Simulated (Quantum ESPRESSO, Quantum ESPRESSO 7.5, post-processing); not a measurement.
# 1T-SnI2, 1 layer: a series in biaxial strain

What law, if any, do the results for 1T-SnI2, 1 layer follow against biaxial strain?

Method: plane-wave DFT, PBE, GBRV ultrasoft pseudopotentials, in Quantum ESPRESSO 7.5.

Most raw output is cut from this account.

**1. The structure**

The cell holds 3 atoms: 2 I and 1 Sn. Cell: a = 4.590 Å, b = 4.590 Å, c = 16.789 Å, α = 90.0°, β = 90.0°, γ = 120.0°. It derives from SnI2. Vacuum lies along c.

Set-up: Cell and atoms are first relaxed; each strained cell is then held and the atoms relax in it. A periodic run with 15 Å of vacuum in the starting cell gives the vacuum levels, and bands follow along a path.

Members -2, -1, 0, 1 and 2 took the same steps and show in the table alone.

This sheet is a model structure: its symmetry is held, and its stability is not tested here.

**2. Variable-cell relaxation of the reference**

What the set-up leaves free in this member is relaxed.

The input, ref.relax.in:

```
&control
  prefix = 'ref.relax'
  outdir = './out'
  pseudo_dir = './pseudo'
  nstep = 80
  forc_conv_thr = 0.0004
  calculation = 'vc-relax'
  etot_conv_thr = 1e-06
/
&system
  ibrav = 0
  nat = 3
  ntyp = 2
  ecutwfc = 50
  ecutrho = 250
  occupations = 'smearing'
  smearing = 'fd'
  degauss = 0.004
/
&electrons
  conv_thr = 1e-09
  mixing_beta = 0.4
  electron_maxstep = 120
  mixing_mode = 'plain'
/
&ions
/
&cell
  cell_dofree = '2Dxy'
  press_conv_thr = 0.3
/
ATOMIC_SPECIES
  I   126.9045  i_pbe_v1.uspp.F.UPF
  Sn  118.7100  sn_pbe_v1.4.uspp.F.UPF
CELL_PARAMETERS angstrom
  4.59000000000000 0.00000000000000 0.00000000000000
  -2.29500000000000 3.97505660337057 0.00000000000000
  0.00000000000000 0.00000000000000 16.78885438199983
ATOMIC_POSITIONS crystal
  I   0.666666666700 0.333333333300 0.446724941997
  Sn  0.000000000000 0.000000000000 0.500000000000
  I   0.333333333300 0.666666666700 0.553275058003
K_POINTS automatic
  6 6 1 0 0 0
```

Run with:

```sh
$ OMP_NUM_THREADS=1 mpirun -n 4 pw.x -nk 2 -in ref.relax.in > ref.relax.out
```

Wall time 4.9 min (4 MPI ranks of Arm Neoverse V1, shared host); peak memory 0.77 GiB; 19 min of CPU time.

Relaxation path:

```tsv
step	energy less that of the first step (eV)	largest force (eV/Å)	volume (Å³)
1	0.0000	4.2196	306.32
2	-1.1793	3.2845	316.61
3	-2.0883	2.4491	327.08
4	-2.9283	1.4748	341.77
5	-3.3913	0.5838	359.01
6	-3.4521	0.2831	365.57
7	-3.4621	0.1770	367.27
8	-3.4704	0.1142	367.16
9	-3.4826	0.0595	365.66
10	-3.5047	0.0094	361.82
11	-3.5416	0.0940	354.00
12	-3.5937	0.1986	340.60
13	-3.6516	0.2974	320.99
14	-3.6961	0.3018	296.69
15	-3.7177	0.1506	294.35
16	-3.7245	0.0112	295.37
17	-3.7245	0.0003	295.32
18	-3.7245	0.0001	295.36
19	-3.7110	0.0006	295.36
```

```tsv
cell as run	before	after	change
a (Å)	4.590	4.507	-1.8 %
b (Å)	4.590	4.507	-1.8 %
```

The atoms that moved most (Å, along periodic axes as changes of fractional coordinates times the final cell, across vacuum about the mean position):

```tsv
atom	dx	dy	dz	length
I3	0.000	0.000	0.988	0.988
I1	0.000	0.000	-0.988	0.988
```

Final coordinates:

```
CELL_PARAMETERS angstrom
4.50715 0.00000 0.00000
-2.25357 3.90330 0.00000
0.00000 0.00000 16.78885
ATOMIC_POSITIONS crystal
I 0.66667 0.33333 0.38790
Sn 0.00000 0.00000 0.50000
I 0.33333 0.66667 0.61210
```

 The last row is no step: it is a fresh SCF in the final cell with a new plane-wave basis, +14 meV from the row before, a sign that the cell is biased by the basis (Pulay stress).

Read from the output:

* free energy: -3954.6763 eV
* Fermi energy: -0.7888 eV

**3. Relaxation with pw.x, -4 %**

The input, m0.relax.in:

```
&control
  prefix = 'm0.relax'
  outdir = './out'
  pseudo_dir = './pseudo'
  nstep = 40
  forc_conv_thr = 0.0003
  calculation = 'relax'
  tstress = .true.
/
&system
  ibrav = 0
  nat = 3
  ntyp = 2
  ecutwfc = 50
  ecutrho = 250
  occupations = 'smearing'
  smearing = 'fd'
  degauss = 0.002
/
&electrons
  conv_thr = 1e-09
  mixing_beta = 0.4
  electron_maxstep = 120
  mixing_mode = 'plain'
/
&ions
/
ATOMIC_SPECIES
  I   126.9045  i_pbe_v1.uspp.F.UPF
  Sn  118.7100  sn_pbe_v1.4.uspp.F.UPF
CELL_PARAMETERS angstrom
  4.32686041248000 0.00000000000000 0.00000000000000
  -2.16343020672000 3.74717103552000 0.00000000000000
  0.00000000000000 0.00000000000000 16.78885438200000
ATOMIC_POSITIONS crystal
  I   0.666666666700 0.333333333300 0.387904190000
  Sn  0.000000000000 0.000000000000 0.500000000000
  I   0.333333333300 0.666666666700 0.612095810000
K_POINTS automatic
  6 6 1 0 0 0
```

Run with:

```sh
$ OMP_NUM_THREADS=1 mpirun -n 4 pw.x -nk 2 -in m0.relax.in > m0.relax.out
```

The job ended after 92 s (4 MPI ranks; peak memory 0.67 GiB; 6.1 min of CPU time).

The steps of the relaxation:

```tsv
step	energy less that of the first step (eV)	largest force (eV/Å)
1	0.0000	0.3889
2	-0.0059	0.3543
3	-0.0119	0.3165
4	-0.0195	0.2607
5	-0.0282	0.1788
6	-0.0353	0.0600
7	-0.0362	0.0016
```

The atoms that moved most (Å):

```tsv
atom	dx	dy	dz	length
I1	0.000	0.000	-0.095	0.095
I3	0.000	0.000	0.095	0.095
```

The relaxed structure:

```cif
data_structure
_symmetry_space_group_name_H-M 'P 1'
_symmetry_Int_Tables_number 1
_cell_length_a 4.3269
_cell_length_b 4.3269
_cell_length_c 16.7889
_cell_angle_alpha 90.000
_cell_angle_beta 90.000
_cell_angle_gamma 120.000
_cell_volume 272.21
loop_
_atom_site_label
_atom_site_type_symbol
_atom_site_fract_x
_atom_site_fract_y
_atom_site_fract_z
_atom_site_occupancy
I1 I 0.66667 0.33333 0.38227 1
Sn2 Sn 0.00000 0.00000 0.50000 1
I3 I 0.33333 0.66667 0.61773 1
```

The relaxation lowers the energy by 12 meV an atom.

Read from the output:

| Property | Result |
| --- | --- |
| free energy | -3954.6069 eV |
| Fermi energy | -0.2801 eV |

**4. Ground state, -4 %**

The self-consistent run of this member.

The input, m0.scf.in:

```
&control
  prefix = 'm0.scf'
  outdir = './out'
  pseudo_dir = './pseudo'
  calculation = 'scf'
  tprnfor = .true.
/
&system
  ibrav = 0
  nat = 3
  ntyp = 2
  ecutwfc = 40
  ecutrho = 200
  occupations = 'smearing'
  smearing = 'fd'
  degauss = 0.002
  nbnd = 18
/
&electrons
  conv_thr = 1e-09
  mixing_beta = 0.4
  electron_maxstep = 120
  mixing_mode = 'plain'
/
ATOMIC_SPECIES
  I   126.9045  i_pbe_v1.uspp.F.UPF
  Sn  118.7100  sn_pbe_v1.4.uspp.F.UPF
CELL_PARAMETERS angstrom
  4.32686041248000 0.00000000000000 0.00000000000000
  -2.16343020672000 3.74717103552000 0.00000000000000
  0.00000000000000 0.00000000000000 16.78885438200000
ATOMIC_POSITIONS crystal
  I   0.666666666700 0.333333333300 0.382271726100
  Sn  0.000000000000 0.000000000000 0.500000000000
  I   0.333333333300 0.666666666700 0.617728273900
K_POINTS automatic
  6 6 1 0 0 0
```

Run with:

```sh
$ OMP_NUM_THREADS=1 mpirun -n 4 pw.x -nk 2 -in m0.scf.in > m0.scf.out
```

Elapsed: 12 s, on 4 MPI ranks; peak memory 0.3 GiB; 47 s of CPU time.

This step gave:

| Item | Value |
| --- | --- |
| free energy | -3954.5210 eV |
| Fermi energy | -0.2779 eV |
| valence top, on the run's zero | -1.333 eV |
| conduction bottom, on the run's zero | 0.9417 eV |
| gap by band count | 2.275 eV |

**5. Potential by pp.x, -4 %**

plot_num = 11 writes the bare and Hartree potential, from which vacuum levels or, in a crystal, the mean potential are read.

The input, m0.pot.in:

```
&inputpp
  prefix = 'm0.scf'
  outdir = './out'
  filplot = 'm0.pot.dat'
  plot_num = 11
/
```

Run with:

```sh
$ OMP_NUM_THREADS=1 mpirun -n 4 pp.x -in m0.pot.in > m0.pot.out
```

Wall time 1.1 s (4 MPI ranks); peak memory 0.1 GiB.

Numbers from this step:

| Property | Result |
| --- | --- |
| slope of the potential below | -2.08e-4 eV/Å |
| lower vacuum line continued to the bottom atoms, over the valence top | 5.690 eV |
| vacuum level at the lower face over the valence top of the mesh | 5.691 eV |

Electrostatic potential energy of an electron; zero at the highest filled level of the SCF mesh. The potential energy, planar mean by z:

```tsv
z (Å)	potential energy, planar mean (eV)
0	5.69
1	5.69
2	5.69
3	5.69
4	5.65
5	4.95
6	-5.74
7	-4.18
8	-5.38
9	-3.05
10	-7.21
11	-2.06
12	5.30
13	5.67
14	5.69
15	5.69
16	5.69
```

**6. Band structure, -4 %**

Bands along a path place the edges.

m0.bands.in, as its differences from the input of step 4:

```diff
@@ -1,7 +1,6 @@
 &control
-  prefix = 'm0.scf'
+  prefix = 'm0.bands'
   outdir = './out'
   pseudo_dir = './pseudo'
-  calculation = 'scf'
-  tprnfor = .true.
+  calculation = 'bands'
 /
@@ -16,6 +15,6 @@
   degauss = 0.002
-  nbnd = 18
+  nbnd = 20
 /
 &electrons
-  conv_thr = 1e-09
+  conv_thr = 1e-07
   mixing_beta = 0.4
@@ -35,3 +34,7 @@
   I   0.333333333300 0.666666666700 0.617728273900
-K_POINTS automatic
-  6 6 1 0 0 0
+K_POINTS crystal_b
+4
+  0.0000000000 0.0000000000 0.0000000000 12
+  0.5000000000 0.0000000000 0.0000000000 12
+  0.3333333333 0.3333333333 0.0000000000 12
+  0.0000000000 0.0000000000 0.0000000000 1
```

Run with:

```sh
$ cp -r out/m0.scf.save out/m0.bands.save
$ cp out/m0.scf.xml out/m0.bands.xml
$ OMP_NUM_THREADS=1 mpirun -n 4 pw.x -nk 4 -in m0.bands.in > m0.bands.out
```

It took 32 s on 4 MPI ranks; peak memory 0.37 GiB.

Numbers from this step:

- valence top, on the run's zero: -1.314 eV
- conduction bottom, on the run's zero: 0.9419 eV
- gap by band count: 2.256 eV

Band numbers count within the set of bands kept for display. Electronic bands along the path, in eV, zero at the highest filled level of the SCF mesh; v1 is the highest filled band, c1 the lowest empty one:

```tsv
point	v4	v3	v2	v1	c1	c2	c3	c4
Γ	-1.11	-0.94	-0.94	-0.32	2.28	3.02	3.02	4.90
halfway	-1.75	-1.70	-1.05	-0.21	2.59	3.31	3.47	5.38
M	-2.09	-1.73	-1.24	-0.89	2.65	3.21	3.37	4.73
halfway	-2.69	-1.70	-1.63	-0.54	2.93	3.10	3.56	5.48
K	-3.02	-1.74	-1.74	-0.48	2.99	2.99	3.91	7.04
halfway	-2.02	-1.57	-1.39	-0.11	2.97	2.99	3.55	5.79
Γ	-1.11	-0.94	-0.94	-0.32	2.28	3.02	3.02	4.90
```

Along this path the valence top lies between K and Γ and the conduction bottom at Γ.

**7. Relaxation with pw.x, -3 %**

The input, m1.relax.in:

```
&control
  prefix = 'm1.relax'
  outdir = './out'
  pseudo_dir = './pseudo'
  nstep = 40
  forc_conv_thr = 0.0003
  calculation = 'relax'
  tstress = .true.
/
&system
  ibrav = 0
  nat = 3
  ntyp = 2
  ecutwfc = 50
  ecutrho = 250
  occupations = 'smearing'
  smearing = 'fd'
  degauss = 0.002
/
&electrons
  conv_thr = 1e-09
  mixing_beta = 0.4
  electron_maxstep = 120
  mixing_mode = 'plain'
/
&ions
/
ATOMIC_SPECIES
  I   126.9045  i_pbe_v1.uspp.F.UPF
  Sn  118.7100  sn_pbe_v1.4.uspp.F.UPF
CELL_PARAMETERS angstrom
  4.37193187511000 0.00000000000000 0.00000000000000
  -2.18596593804000 3.78620406714000 0.00000000000000
  0.00000000000000 0.00000000000000 16.78885438200000
ATOMIC_POSITIONS crystal
  I   0.666666666700 0.333333333300 0.387904190000
  Sn  0.000000000000 0.000000000000 0.500000000000
  I   0.333333333300 0.666666666700 0.612095810000
K_POINTS automatic
  6 6 1 0 0 0
```

Run with:

```sh
$ OMP_NUM_THREADS=1 mpirun -n 4 pw.x -nk 2 -in m1.relax.in > m1.relax.out
```

The job ended after 98 s (4 MPI ranks; peak memory 0.68 GiB).

Relaxation path:

```tsv
step	energy less that of the first step (eV)	largest force (eV/Å)
1	0.0000	0.2805
2	-0.0031	0.2568
3	-0.0062	0.2311
4	-0.0102	0.1924
5	-0.0149	0.1353
6	-0.0189	0.0522
7	-0.0196	0.0014
```

The atoms that moved most (Å):

```tsv
atom	dx	dy	dz	length
I1	0.000	0.000	-0.071	0.071
I3	0.000	0.000	0.071	0.071
```

The relaxed structure:

```xyz
3
Lattice="4.3719 0.0000 0.0000 -2.1860 3.7862 0.0000 0.0000 0.0000 16.7889" Properties=species:S:1:pos:R:3
I     2.1860    1.2621    6.4416
Sn    0.0000    0.0000    8.3944
I     0.0000    2.5241   10.3472
```

The relaxation lowers the energy by 7 meV an atom.

This step gave:

```
free energy  : -3954.6322 eV
Fermi energy : -0.4578 eV
```

**8. SCF with pw.x, -3 %**

The input, m1.scf.in:

```
&control
  prefix = 'm1.scf'
  outdir = './out'
  pseudo_dir = './pseudo'
  calculation = 'scf'
  tprnfor = .true.
/
&system
  ibrav = 0
  nat = 3
  ntyp = 2
  ecutwfc = 40
  ecutrho = 200
  occupations = 'smearing'
  smearing = 'fd'
  degauss = 0.002
  nbnd = 18
/
&electrons
  conv_thr = 1e-09
  mixing_beta = 0.4
  electron_maxstep = 120
  mixing_mode = 'plain'
/
ATOMIC_SPECIES
  I   126.9045  i_pbe_v1.uspp.F.UPF
  Sn  118.7100  sn_pbe_v1.4.uspp.F.UPF
CELL_PARAMETERS angstrom
  4.37193187511000 0.00000000000000 0.00000000000000
  -2.18596593804000 3.78620406714000 0.00000000000000
  0.00000000000000 0.00000000000000 16.78885438200000
ATOMIC_POSITIONS crystal
  I   0.666666666700 0.333333333300 0.383685831800
  Sn  0.000000000000 0.000000000000 0.500000000000
  I   0.333333333300 0.666666666700 0.616314168200
K_POINTS automatic
  6 6 1 0 0 0
```

Run with:

```sh
$ OMP_NUM_THREADS=1 mpirun -n 4 pw.x -nk 2 -in m1.scf.in > m1.scf.out
```

It took 14 s on 4 MPI ranks; peak memory 0.46 GiB.

This step gave:

```
free energy                          : -3954.5465 eV
Fermi energy                         : -0.4569 eV
valence top, on the run's zero       : -1.478 eV
conduction bottom, on the run's zero : 0.7483 eV
gap by band count                    : 2.226 eV
```

**9. Relaxing the ions, 3 %**

The input, m7.relax.in:

```
&control
  prefix = 'm7.relax'
  outdir = './out'
  pseudo_dir = './pseudo'
  nstep = 40
  forc_conv_thr = 0.0003
  calculation = 'relax'
  tstress = .true.
/
&system
  ibrav = 0
  nat = 3
  ntyp = 2
  ecutwfc = 50
  ecutrho = 250
  occupations = 'smearing'
  smearing = 'fd'
  degauss = 0.002
/
&electrons
  conv_thr = 1e-09
  mixing_beta = 0.4
  electron_maxstep = 120
  mixing_mode = 'plain'
/
&ions
/
ATOMIC_SPECIES
  I   126.9045  i_pbe_v1.uspp.F.UPF
  Sn  118.7100  sn_pbe_v1.4.uspp.F.UPF
CELL_PARAMETERS angstrom
  4.64236065089000 0.00000000000000 0.00000000000000
  -2.32118032596000 4.02040225686000 0.00000000000000
  0.00000000000000 0.00000000000000 16.78885438200000
ATOMIC_POSITIONS crystal
  I   0.666666666700 0.333333333300 0.387904190000
  Sn  0.000000000000 0.000000000000 0.500000000000
  I   0.333333333300 0.666666666700 0.612095810000
K_POINTS automatic
  6 6 1 0 0 0
```

Run with:

```sh
$ OMP_NUM_THREADS=1 mpirun -n 4 pw.x -nk 2 -in m7.relax.in > m7.relax.out
```

Wall time 2 min (4 MPI ranks); peak memory 0.77 GiB.

Step by step:

```tsv
step	energy less that of the first step (eV)	largest force (eV/Å)
1	0.0000	0.2249
2	-0.0020	0.2111
3	-0.0041	0.1961
4	-0.0069	0.1731
5	-0.0105	0.1382
6	-0.0143	0.0853
7	-0.0166	0.0044
8	-0.0166	0.0001
```

The atoms that moved most (Å):

```tsv
atom	dx	dy	dz	length
I3	0.000	0.000	-0.073	0.073
I1	0.000	0.000	0.073	0.073
```

The relaxed structure:

```cif
data_structure
_symmetry_space_group_name_H-M 'P 1'
_symmetry_Int_Tables_number 1
_cell_length_a 4.6424
_cell_length_b 4.6424
_cell_length_c 16.7889
_cell_angle_alpha 90.000
_cell_angle_beta 90.000
_cell_angle_gamma 120.000
_cell_volume 313.35
loop_
_atom_site_label
_atom_site_type_symbol
_atom_site_fract_x
_atom_site_fract_y
_atom_site_fract_z
_atom_site_occupancy
I1 I 0.66667 0.33333 0.39226 1
Sn2 Sn 0.00000 0.00000 0.50000 1
I3 I 0.33333 0.66667 0.60774 1
```

The relaxation lowers the energy by 6 meV an atom.

Numbers from this step:

- free energy: -3954.6773 eV
- Fermi energy: -1.399 eV

**10. Ground state, 3 %**

The input, m7.scf.in:

```
&control
  prefix = 'm7.scf'
  outdir = './out'
  pseudo_dir = './pseudo'
  calculation = 'scf'
  tprnfor = .true.
/
&system
  ibrav = 0
  nat = 3
  ntyp = 2
  ecutwfc = 40
  ecutrho = 200
  occupations = 'smearing'
  smearing = 'fd'
  degauss = 0.002
  nbnd = 18
/
&electrons
  conv_thr = 1e-09
  mixing_beta = 0.4
  electron_maxstep = 120
  mixing_mode = 'plain'
/
ATOMIC_SPECIES
  I   126.9045  i_pbe_v1.uspp.F.UPF
  Sn  118.7100  sn_pbe_v1.4.uspp.F.UPF
CELL_PARAMETERS angstrom
  4.64236065089000 0.00000000000000 0.00000000000000
  -2.32118032596000 4.02040225686000 0.00000000000000
  0.00000000000000 0.00000000000000 16.78885438200000
ATOMIC_POSITIONS crystal
  I   0.666666666700 0.333333333300 0.392262887200
  Sn  0.000000000000 0.000000000000 0.500000000000
  I   0.333333333300 0.666666666700 0.607737112800
K_POINTS automatic
  6 6 1 0 0 0
```

Run with:

```sh
$ OMP_NUM_THREADS=1 mpirun -n 4 pw.x -nk 2 -in m7.scf.in > m7.scf.out
```

Elapsed: 16 s, on 4 MPI ranks; peak memory 0.59 GiB; 63 s of CPU time.

This step gave:

```
free energy                          : -3954.5915 eV
Fermi energy                         : -1.397 eV
valence top, on the run's zero       : -2.277 eV
conduction bottom, on the run's zero : -0.2680 eV
gap by band count                    : 2.009 eV
```

**11. Relaxing the ions, 4 %**

The input, m8.relax.in:

```
&control
  prefix = 'm8.relax'
  outdir = './out'
  pseudo_dir = './pseudo'
  nstep = 40
  forc_conv_thr = 0.0003
  calculation = 'relax'
  tstress = .true.
/
&system
  ibrav = 0
  nat = 3
  ntyp = 2
  ecutwfc = 50
  ecutrho = 250
  occupations = 'smearing'
  smearing = 'fd'
  degauss = 0.002
/
&electrons
  conv_thr = 1e-09
  mixing_beta = 0.4
  electron_maxstep = 120
  mixing_mode = 'plain'
/
&ions
/
ATOMIC_SPECIES
  I   126.9045  i_pbe_v1.uspp.F.UPF
  Sn  118.7100  sn_pbe_v1.4.uspp.F.UPF
CELL_PARAMETERS angstrom
  4.68743211352000 0.00000000000000 0.00000000000000
  -2.34371605728000 4.05943528848000 0.00000000000000
  0.00000000000000 0.00000000000000 16.78885438200000
ATOMIC_POSITIONS crystal
  I   0.666666666700 0.333333333300 0.387904190000
  Sn  0.000000000000 0.000000000000 0.500000000000
  I   0.333333333300 0.666666666700 0.612095810000
K_POINTS automatic
  6 6 1 0 0 0
```

Run with:

```sh
$ OMP_NUM_THREADS=1 mpirun -n 4 pw.x -nk 2 -in m8.relax.in > m8.relax.out
```

Wall time 2.1 min (4 MPI ranks); peak memory 0.78 GiB.

Relaxation path:

```tsv
step	energy less that of the first step (eV)	largest force (eV/Å)
1	0.0000	0.2884
2	-0.0033	0.2717
3	-0.0068	0.2535
4	-0.0114	0.2258
5	-0.0175	0.1837
6	-0.0241	0.1188
7	-0.0287	0.0173
8	-0.0288	0.0001
```

The atoms that moved most (Å):

```tsv
atom	dx	dy	dz	length
I3	0.000	0.000	-0.098	0.098
I1	0.000	0.000	0.098	0.098
```

The relaxed structure:

```cif
data_structure
_symmetry_space_group_name_H-M 'P 1'
_symmetry_Int_Tables_number 1
_cell_length_a 4.6874
_cell_length_b 4.6874
_cell_length_c 16.7889
_cell_angle_alpha 90.000
_cell_angle_beta 90.000
_cell_angle_gamma 120.000
_cell_volume 319.46
loop_
_atom_site_label
_atom_site_type_symbol
_atom_site_fract_x
_atom_site_fract_y
_atom_site_fract_z
_atom_site_occupancy
I1 I 0.66667 0.33333 0.39372 1
Sn2 Sn 0.00000 0.00000 0.50000 1
I3 I 0.33333 0.66667 0.60628 1
```

The relaxation lowers the energy by 10 meV an atom.

This step gave:

```
free energy  : -3954.6696 eV
Fermi energy : -1.534 eV
```

**12. Self-consistent run, 4 %**

The input, m8.scf.in:

```
&control
  prefix = 'm8.scf'
  outdir = './out'
  pseudo_dir = './pseudo'
  calculation = 'scf'
  tprnfor = .true.
/
&system
  ibrav = 0
  nat = 3
  ntyp = 2
  ecutwfc = 40
  ecutrho = 200
  occupations = 'smearing'
  smearing = 'fd'
  degauss = 0.002
  nbnd = 18
/
&electrons
  conv_thr = 1e-09
  mixing_beta = 0.4
  electron_maxstep = 120
  mixing_mode = 'plain'
/
ATOMIC_SPECIES
  I   126.9045  i_pbe_v1.uspp.F.UPF
  Sn  118.7100  sn_pbe_v1.4.uspp.F.UPF
CELL_PARAMETERS angstrom
  4.68743211352000 0.00000000000000 0.00000000000000
  -2.34371605728000 4.05943528848000 0.00000000000000
  0.00000000000000 0.00000000000000 16.78885438200000
ATOMIC_POSITIONS crystal
  I   0.666666666700 0.333333333300 0.393722907300
  Sn  0.000000000000 0.000000000000 0.500000000000
  I   0.333333333300 0.666666666700 0.606277092700
K_POINTS automatic
  6 6 1 0 0 0
```

Run with:

```sh
$ OMP_NUM_THREADS=1 mpirun -n 4 pw.x -nk 2 -in m8.scf.in > m8.scf.out
```

Run time: 16 s. Hardware: 4 MPI ranks; peak memory 0.6 GiB.

This step gave:

| Quantity | Value |
| --- | --- |
| free energy | -3954.5837 eV |
| Fermi energy | -1.532 eV |
| valence top, on the run's zero | -2.369 eV |
| conduction bottom, on the run's zero | -0.4139 eV |
| gap by band count | 1.955 eV |

**13. The series side by side**

The series in one table, energies over the lowest:

```tsv
biaxial strain	energy (eV)	gap along the path (eV)	upper vacuum level over the valence top of the mesh (eV)	lower vacuum level over that top (eV)
-4 %	0.0745	2.256	-	5.691
-3 %	0.0492	2.205	-	5.753
-2 %	0.0295	2.16	-	5.816
-1 %	0.0146	2.121	-	5.881
0 %	0.0051	2.086	-	5.945
1 %	0.0005	2.056	-	6.01
2 %	0.0000	2.027	-	6.058
3 %	0.0040	1.998	-	6.103
4 %	0.0118	1.955	6.127	6.127
```

**14. By hand**

A parabola through the energies within ±2 % has E = 24.00 eV × ε² -0.730 eV × ε; for the curvature, over A = 17.593 Å² this is 24.00 × 1/17.593 × 16.02 = 22 N/m.

**15. Summary of results**

- C11 + C12: 22 N/m
- gap along the path, at -4 % and at 4 %: 2.26, 1.96 eV
- lower vacuum level over that top, at -4 % and at 4 %: 5.69, 6.13 eV

In words: The series holds 9 members; C11 + C12: 22 N/m (PBE, GBRV ultrasoft). The energy is lowest near 2 %, far from the reference cell, so the stiffness about zero is no equilibrium value. From -4 % to 4 % the gap along the path falls from 2.26 to 1.96 eV. From -4 % to 4 % the lower vacuum level over that top rises from 5.69 to 6.13 eV. Semilocal gaps are too small; the 1×1 cell can't ripple over many cells under compression as a free sheet would. No spin-orbit coupling.

[Logs are printed without paths, hosts, clocks, repeated set-up lines and the standing remarks that a program may print on its own settings, such as how far it seeks lower states.]

[Hosts, paths, dates, database ids (printed as entryN), source tags and the programs' standing remarks are cut or masked in the printed files.]

[Maps of the electrostatic potential energy from the unnamed code leave out the sawtooth potential of an applied field or a dipole correction, so their vacuum need not be flat; planar profiles and work functions include it.]
